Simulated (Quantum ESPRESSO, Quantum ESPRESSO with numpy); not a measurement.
# GaP: band edges, effective masses and transport, part 2 of 2

Aim: where do the bands of GaP have their extrema, how heavy are electrons and holes, and what Seebeck coefficient follows?

Quantum ESPRESSO 7.5; DFT PBEsol, scalar-relativistic, plane waves, GBRV ultrasoft pseudopotentials.

So far. Step 6 (Bands along a path): On this path the gap is indirect, 1.45 eV, with the valence top at Γ and the conduction bottom between Γ and X. The least direct gap is 1.83 eV. Step 9 (Effective masses): The refined gap is 1.447 eV, 47 meV under the value on the ground-state mesh, which misses an extremum. The valence top is threefold here, which spin–orbit coupling would split.

## 10. Boltzmann transport at constant relaxation time

The bands are interpolated by star functions and summed on a fine mesh. With rigid bands and one relaxation time τ, the Seebeck coefficient is free of τ and the conductivities scale with it.

This step: DFT PBEsol, scalar-relativistic, plane waves, GBRV ultrasoft pseudopotentials (Quantum ESPRESSO with numpy post-processing).

Numbers from this step:

```yaml
hole_density_of_states_mass_at_300_k: 1.21 m_e, all valleys
electron_density_of_states_mass_at_300_k: 1.29 m_e, all valleys; rough where light
gap_used: 1.447 eV
```

Rigid bands, constant relaxation time; rows that the mesh does not resolve are left out; x, y and z agree. Transport, by row, the first 40 of 48 rows:

| T (K) | doping (cm^-3, + holes) | mu - E_VBM (eV) | S x (uV/K) | sigma/tau x (1/(Ω m s)) | kappa_e/tau x (W/(m K s)) | S² sigma/tau x (W/(m K² s)) | R_H, B along z (cm³/C) | Lorenz number (1e-8 V²/K²) | conductivity mass (m_e) | minority/majority carriers | mean S with tau ~ 1/DOS (uV/K) |
| --- | --- | --- | --- | --- | --- | --- | --- | --- | --- | --- | --- |
| 300 | -1.00e21 | 1.686 | -59 | 6.89e19 | 5.06e14 | 2.40e11 | -0.00415 | 2.45 | 0.409 | 1.60e-30 | -29.7 |
| 300 | -3.00e20 | 1.561 | -85.2 | 2.14e19 | 1.51e14 | 1.55e11 | -0.0156 | 2.35 | 0.394 | 6.80e-28 | -45.4 |
| 300 | -1.00e20 | 1.494 | -146.9 | 7.79e18 | 4.66e13 | 1.68e11 | -0.0505 | 1.99 | 0.362 | 2.70e-26 | -109.3 |
| 300 | -3.00e19 | 1.448 | -238.5 | 2.44e18 | 1.33e13 | 1.39e11 | -0.172 | 1.82 | 0.347 | 5.30e-25 | -197.7 |
| 300 | -1.00e19 | 1.415 | -329.6 | 8.22e17 | 4.36e12 | 8.93e10 | -0.517 | 1.77 | 0.343 | 5.60e-24 | -287 |
| 300 | -3.00e18 | 1.383 | -432.1 | 2.48e17 | 1.30e12 | 4.62e10 | -1.73 | 1.75 | 0.341 | 6.60e-23 | -388.8 |
| 300 | -1.00e18 | 1.354 | -526.4 | 8.27e16 | 4.33e11 | 2.29e10 | -5.18 | 1.75 | 0.341 | 6.00e-22 | -482.9 |
| 300 | -1.00e17 | 1.294 | -724.7 | 8.27e15 | 4.32e10 | 4.34e9 | -51.8 | 1.74 | 0.341 | 6.10e-20 | -681.1 |
| 300 | 1.00e17 | 0.1503 | 748.3 | 6.75e15 | 4.06e10 | 3.78e9 | 67.6 | 2 | 0.417 | 6.10e-20 | 670.6 |
| 300 | 1.00e18 | 0.0905 | 550.2 | 6.76e16 | 4.06e11 | 2.05e10 | 6.75 | 2 | 0.417 | 6.00e-22 | 472.7 |
| 300 | 3.00e18 | 0.0616 | 456 | 2.03e17 | 1.22e12 | 4.23e10 | 2.24 | 1.99 | 0.416 | 6.60e-23 | 379.2 |
| 300 | 1.00e19 | 0.0288 | 354.1 | 6.82e17 | 4.05e12 | 8.56e10 | 0.666 | 1.98 | 0.413 | 5.50e-24 | 279.5 |
| 300 | 3.00e19 | -0.004 | 263.9 | 2.08e18 | 1.21e13 | 1.45e11 | 0.216 | 1.93 | 0.406 | 5.20e-25 | 196.6 |
| 300 | 1.00e20 | -0.0485 | 170 | 7.16e18 | 4.01e13 | 2.07e11 | 0.0605 | 1.87 | 0.393 | 2.80e-26 | 128.1 |
| 300 | 3.00e20 | -0.1113 | 89.6 | 2.17e19 | 1.31e14 | 1.74e11 | 0.0186 | 2.02 | 0.389 | 8.20e-28 | 70.3 |
| 300 | 1.00e21 | -0.2517 | 39.5 | 6.48e19 | 4.63e14 | 1.01e11 | 0.0051 | 2.38 | 0.435 | 1.10e-30 | 19.7 |
| 600 | -1.00e21 | 1.672 | -109.1 | 7.03e19 | 1.00e15 | 8.36e11 | -0.00422 | 2.38 | 0.401 | 9.90e-16 | -59.3 |
| 600 | -3.00e20 | 1.537 | -166.2 | 2.13e19 | 3.04e14 | 5.88e11 | -0.015 | 2.38 | 0.397 | 4.50e-14 | -103.6 |
| 600 | -1.00e20 | 1.454 | -241.2 | 7.33e18 | 9.83e13 | 4.26e11 | -0.0473 | 2.24 | 0.384 | 6.70e-13 | -180 |
| 600 | -3.00e19 | 1.382 | -337.7 | 2.24e18 | 2.89e13 | 2.55e11 | -0.161 | 2.15 | 0.378 | 9.00e-12 | -277.3 |
| 600 | -1.00e19 | 1.322 | -430.3 | 7.50e17 | 9.58e12 | 1.39e11 | -0.484 | 2.13 | 0.376 | 8.60e-11 | -370.1 |
| 600 | -3.00e18 | 1.259 | -533.3 | 2.25e17 | 2.87e12 | 6.41e10 | -1.62 | 2.12 | 0.375 | 9.70e-10 | -473.2 |
| 600 | -1.00e18 | 1.202 | -627.8 | 7.52e16 | 9.55e11 | 2.96e10 | -4.85 | 2.12 | 0.375 | 8.80e-9 | -567.6 |
| 600 | -1.00e17 | 1.083 | -826.1 | 7.52e15 | 9.55e10 | 5.13e9 | -48.5 | 2.12 | 0.375 | 8.80e-7 | -766 |
| 600 | 1.00e17 | 0.362 | 830.8 | 6.98e15 | 7.14e10 | 4.82e9 | 58.7 | 1.7 | 0.403 | 8.80e-7 | 779.2 |
| 600 | 1.00e18 | 0.2428 | 632.4 | 6.99e16 | 7.14e11 | 2.79e10 | 5.87 | 1.7 | 0.403 | 8.80e-9 | 581 |
| 600 | 3.00e18 | 0.1857 | 537.8 | 2.10e17 | 2.14e12 | 6.06e10 | 1.95 | 1.7 | 0.403 | 9.70e-10 | 486.6 |
| 600 | 1.00e19 | 0.1225 | 434.3 | 6.99e17 | 7.16e12 | 1.32e11 | 0.585 | 1.71 | 0.403 | 8.60e-11 | 384 |
| 600 | 3.00e19 | 0.0629 | 340.4 | 2.10e18 | 2.16e13 | 2.43e11 | 0.193 | 1.72 | 0.403 | 9.00e-12 | 292.4 |
| 600 | 1.00e20 | -0.0091 | 239.1 | 7.01e18 | 7.37e13 | 4.01e11 | 0.0568 | 1.75 | 0.402 | 6.70e-13 | 197.4 |
| 600 | 3.00e20 | -0.0927 | 151.5 | 2.08e19 | 2.36e14 | 4.77e11 | 0.0182 | 1.89 | 0.407 | 4.40e-14 | 117.2 |
| 600 | 1.00e21 | -0.2425 | 78.9 | 6.40e19 | 8.54e14 | 3.98e11 | 0.00507 | 2.22 | 0.44 | 7.40e-16 | 46.9 |
| 900 | -1.00e21 | 1.65 | -150.3 | 7.13e19 | 1.46e15 | 1.61e12 | -0.00425 | 2.27 | 0.395 | 1.20e-10 | -90.6 |
| 900 | -3.00e20 | 1.498 | -226.3 | 2.14e19 | 4.47e14 | 1.09e12 | -0.0147 | 2.32 | 0.395 | 2.90e-9 | -153.6 |
| 900 | -1.00e20 | 1.393 | -309.4 | 7.20e18 | 1.49e14 | 6.90e11 | -0.0451 | 2.3 | 0.391 | 3.40e-8 | -235.1 |
| 900 | -3.00e19 | 1.293 | -408.7 | 2.17e18 | 4.47e13 | 3.63e11 | -0.152 | 2.28 | 0.389 | 4.10e-7 | -334.3 |
| 900 | -1.00e19 | 1.206 | -502.1 | 7.26e17 | 1.49e13 | 1.83e11 | -0.457 | 2.28 | 0.388 | 3.80e-6 | -427.6 |
| 900 | -3.00e18 | 1.111 | -605.3 | 2.18e17 | 4.49e12 | 7.99e10 | -1.53 | 2.29 | 0.388 | 4.30e-5 | -530.8 |
| 900 | -1.00e18 | 1.026 | -699.1 | 7.27e16 | 1.59e12 | 3.55e10 | -4.57 | 2.42 | 0.388 | 3.80e-4 | -624.6 |
| 900 | -1.00e17 | 0.8502 | -828.5 | 7.79e15 | 1.09e12 | 5.35e9 | -39.8 | 15.5 | - | 0.036 | -753.3 |

Mean of the diagonal. The Seebeck coefficient by p-type doping:

| p-type doping (cm^-3) | 300 K (μV/K) | 600 K (μV/K) | 900 K (μV/K) |
| --- | --- | --- | --- |
| 1.0e17 | 748 | 831 | 800 |
| 1.0e18 | 550 | 632 | 679 |
| 3.0e18 | 456 | 538 | 586 |
| 1.0e19 | 354 | 434 | 482 |
| 3.0e19 | 264 | 340 | 388 |
| 1.0e20 | 170 | 239 | 286 |
| 3.0e20 | 89.6 | 152 | 196 |
| 1.0e21 | 39.5 | 78.9 | 114 |

Density of states against energy, zero at the valence-band maximum; read off at these points:

| energy (eV) | density of states (states/eV/cell) |
| --- | --- |
| -1.50 | 1.35 |
| -1.40 | 1.27 |
| -1.30 | 1.37 |
| -1.20 | 1.26 |
| -1.10 | 1.09 |
| -1.00 | 0.856 |
| -0.90 | 0.708 |
| -0.80 | 0.586 |
| -0.70 | 0.524 |
| -0.60 | 0.488 |
| -0.50 | 0.379 |
| -0.40 | 0.311 |
| -0.30 | 0.302 |
| -0.20 | 0.215 |
| -0.10 | 0.158 |
| 0.00 | 0.014 |
| 0.10 | 0 |
| 0.20 | 0 |
| 0.30 | 0 |
| 0.40 | 0 |
| 0.50 | 0 |
| 0.60 | 0 |
| 0.70 | 0 |
| 0.80 | 0 |
| 0.90 | 0 |
| 1.00 | 0 |
| 1.10 | 0 |
| 1.20 | 0 |
| 1.30 | 0 |
| 1.40 | 0 |
| 1.50 | 0.099 |
| 1.60 | 0.178 |
| 1.70 | 0.312 |
| 1.80 | 0.486 |
| 1.90 | 0.538 |
| 2.00 | 0.613 |
| 2.10 | 0.7 |
| 2.20 | 0.856 |
| 2.30 | 0.957 |
| 2.40 | 1.16 |
| 2.50 | 1.28 |
| 2.60 | 1.48 |
| 2.70 | 1.77 |
| 2.74 | 1.91 |
| 2.80 | 1.69 |
| 2.90 | 1.73 |

Settings: bands on 18×18×18 points, 1247 star functions (5 a point), sums on 108×108×108; no shift of the gap.

The thermal density-of-states mass of electrons, 1.3 mₑ, agrees with 1.3 mₑ from the curvature and the valley count.

## 11. Outcome

| Property | Result |
| --- | --- |
| gap | 1.447 eV, indirect |
| valence-band maximum | Γ |
| conduction-band minimum | Γ–X at 0.86 |
| electron masses (mₑ) | 0.224, 0.224, 1.11 |
| electron valleys | 6 |
| hole masses along [100], from the top branch down (mₑ) | 0.368, 0.368, 0.109 |
| hole masses along [111], from the top branch down (mₑ) | 0.87, 0.87, 0.0814 |
| Seebeck coefficient at 300 K, n-type 1e19 cm⁻³ (x, y, z) | -330, -330, -330 µV/K |
| Seebeck coefficient at 300 K, p-type 1e19 cm⁻³ (x, y, z) | 354, 354, 354 µV/K |

In words: GaP has an indirect gap of 1.45 eV at this level, from Γ to Γ–X at 0.86, with conductivity masses of 0.30 mₑ (from the curvature) for electrons and 0.42 mₑ (thermal average) for holes. The conduction valley is strongly anisotropic: its heaviest mass is 5.0 times its lightest. A second conduction valley lies only 0.170 eV higher and fills at high doping or temperature. The valence top is 3-fold degenerate, so holes have several branches whose masses depend on direction. Spin–orbit coupling, left out here, would split a branch off, which lowers the hole density of states and the p-type Seebeck coefficient. At 1e20 cm⁻³ and 300 K the power factor over τ is larger for holes, by a factor of 1.2; equal relaxation times are assumed, which favours heavy bands. Between 1e17 and 1e18 cm⁻³ the Seebeck coefficient of holes falls by 198 µV/K, the (k/e) ln 10 = 198 µV/K a decade of a non-degenerate gas. Semilocal functionals usually give gaps that are too small, and light masses that are too light along with them. Spin–orbit coupling is left out, which can shift and split bands of the heavier elements.

Measured cost of this study's runs, whether or not they are used above (Quantum ESPRESSO's pw.x, PBEsol, GaP, 2 atoms, cutoff 45 Ry), all on 4 MPI ranks of Intel Xeon Platinum 8559C (Emerald Rapids), shared host:

| run | k-mesh | dense mesh | runs | wall time |
| --- | --- | --- | --- | --- |
| SCF | 6×6×6 | – | 1 | 3.4 s |
| cell relaxation | 8×8×8 | – | 1 | 14 s |
| SCF | 8×8×8 | – | 1 | 5.2 s |
| states at fixed density | 18×18×18 | 18×18×18 | 1 | 13 s |
| bands at fixed density | – | – | 4 | 2.7 to 13 s each |

Each time is that of one step. Some steps read the files of earlier runs, which need not all be listed here.

[Launcher and loader lines and one remark on files are left out of these logs.]

[Logs are printed without paths, hosts, clocks, repeated set-up lines and the standing remarks that a program may print on its own settings, such as how far it seeks lower states.]

[Hosts, paths, dates, database ids (printed as entryN), source tags and the programs' standing remarks are cut or masked in the printed files.]
